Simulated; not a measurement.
```
Ni wire along [110], 14 atoms a period: bands along the axis
1.0
    13.84000    0.00000    0.00000
     0.00000   14.26700    0.00000
     0.00000    0.00000    2.42492
Ni
14
Direct
  0.37169 0.67406 0.00000
  0.37249 0.50000 0.00000
  0.62831 0.67406 0.00000
  0.62751 0.50000 0.00000
  0.25051 0.41406 0.50000
  0.25051 0.58594 0.50000
  0.50000 0.24651 0.50000
  0.50000 0.41358 0.50000
  0.50000 0.58642 0.50000
  0.50000 0.75349 0.50000
  0.74949 0.41406 0.50000
  0.74949 0.58594 0.50000
  0.37169 0.32594 0.00000
  0.62831 0.32594 0.00000
# method: DFT PBE, plane waves, PAW; relaxation of a wire's period; PAW set soft_1 (and 1 further level or step)
# program: unnamed code
# settings of one run: cutoff 420 eV, 1×1×33 k-mesh, Fermi-Dirac occupations, smearing width 0.05 eV, collinear spin, PAW set soft 1, starting moments on Ni, summing to 11.2 μB
# cost: 2 runs, 8.2 min in all on 4 threads of Intel Xeon Platinum 8488C (Sapphire Rapids), shared host (the runs of this entry)
# notes: The run is spin-polarised, with a total moment of 9.80 μB a cell (absolute 11.15). Values taken over the cell’s volume include its vacuum. No search over magnetic orders was made; another may lie lower.
# cell length, PBE: 2.425 Å
# absolute moment, PBE: 11.1 μB
# ballistic conductance by band crossings, a lower bound, PBE: 13 G₀
```

[Logs are printed without paths, hosts, clocks, repeated set-up lines and the standing remarks that a program may print on its own settings, such as how far it seeks lower states.]

[Hosts, paths, dates, database ids (printed as entryN), source tags and the programs' standing remarks are cut or masked in the printed files.]
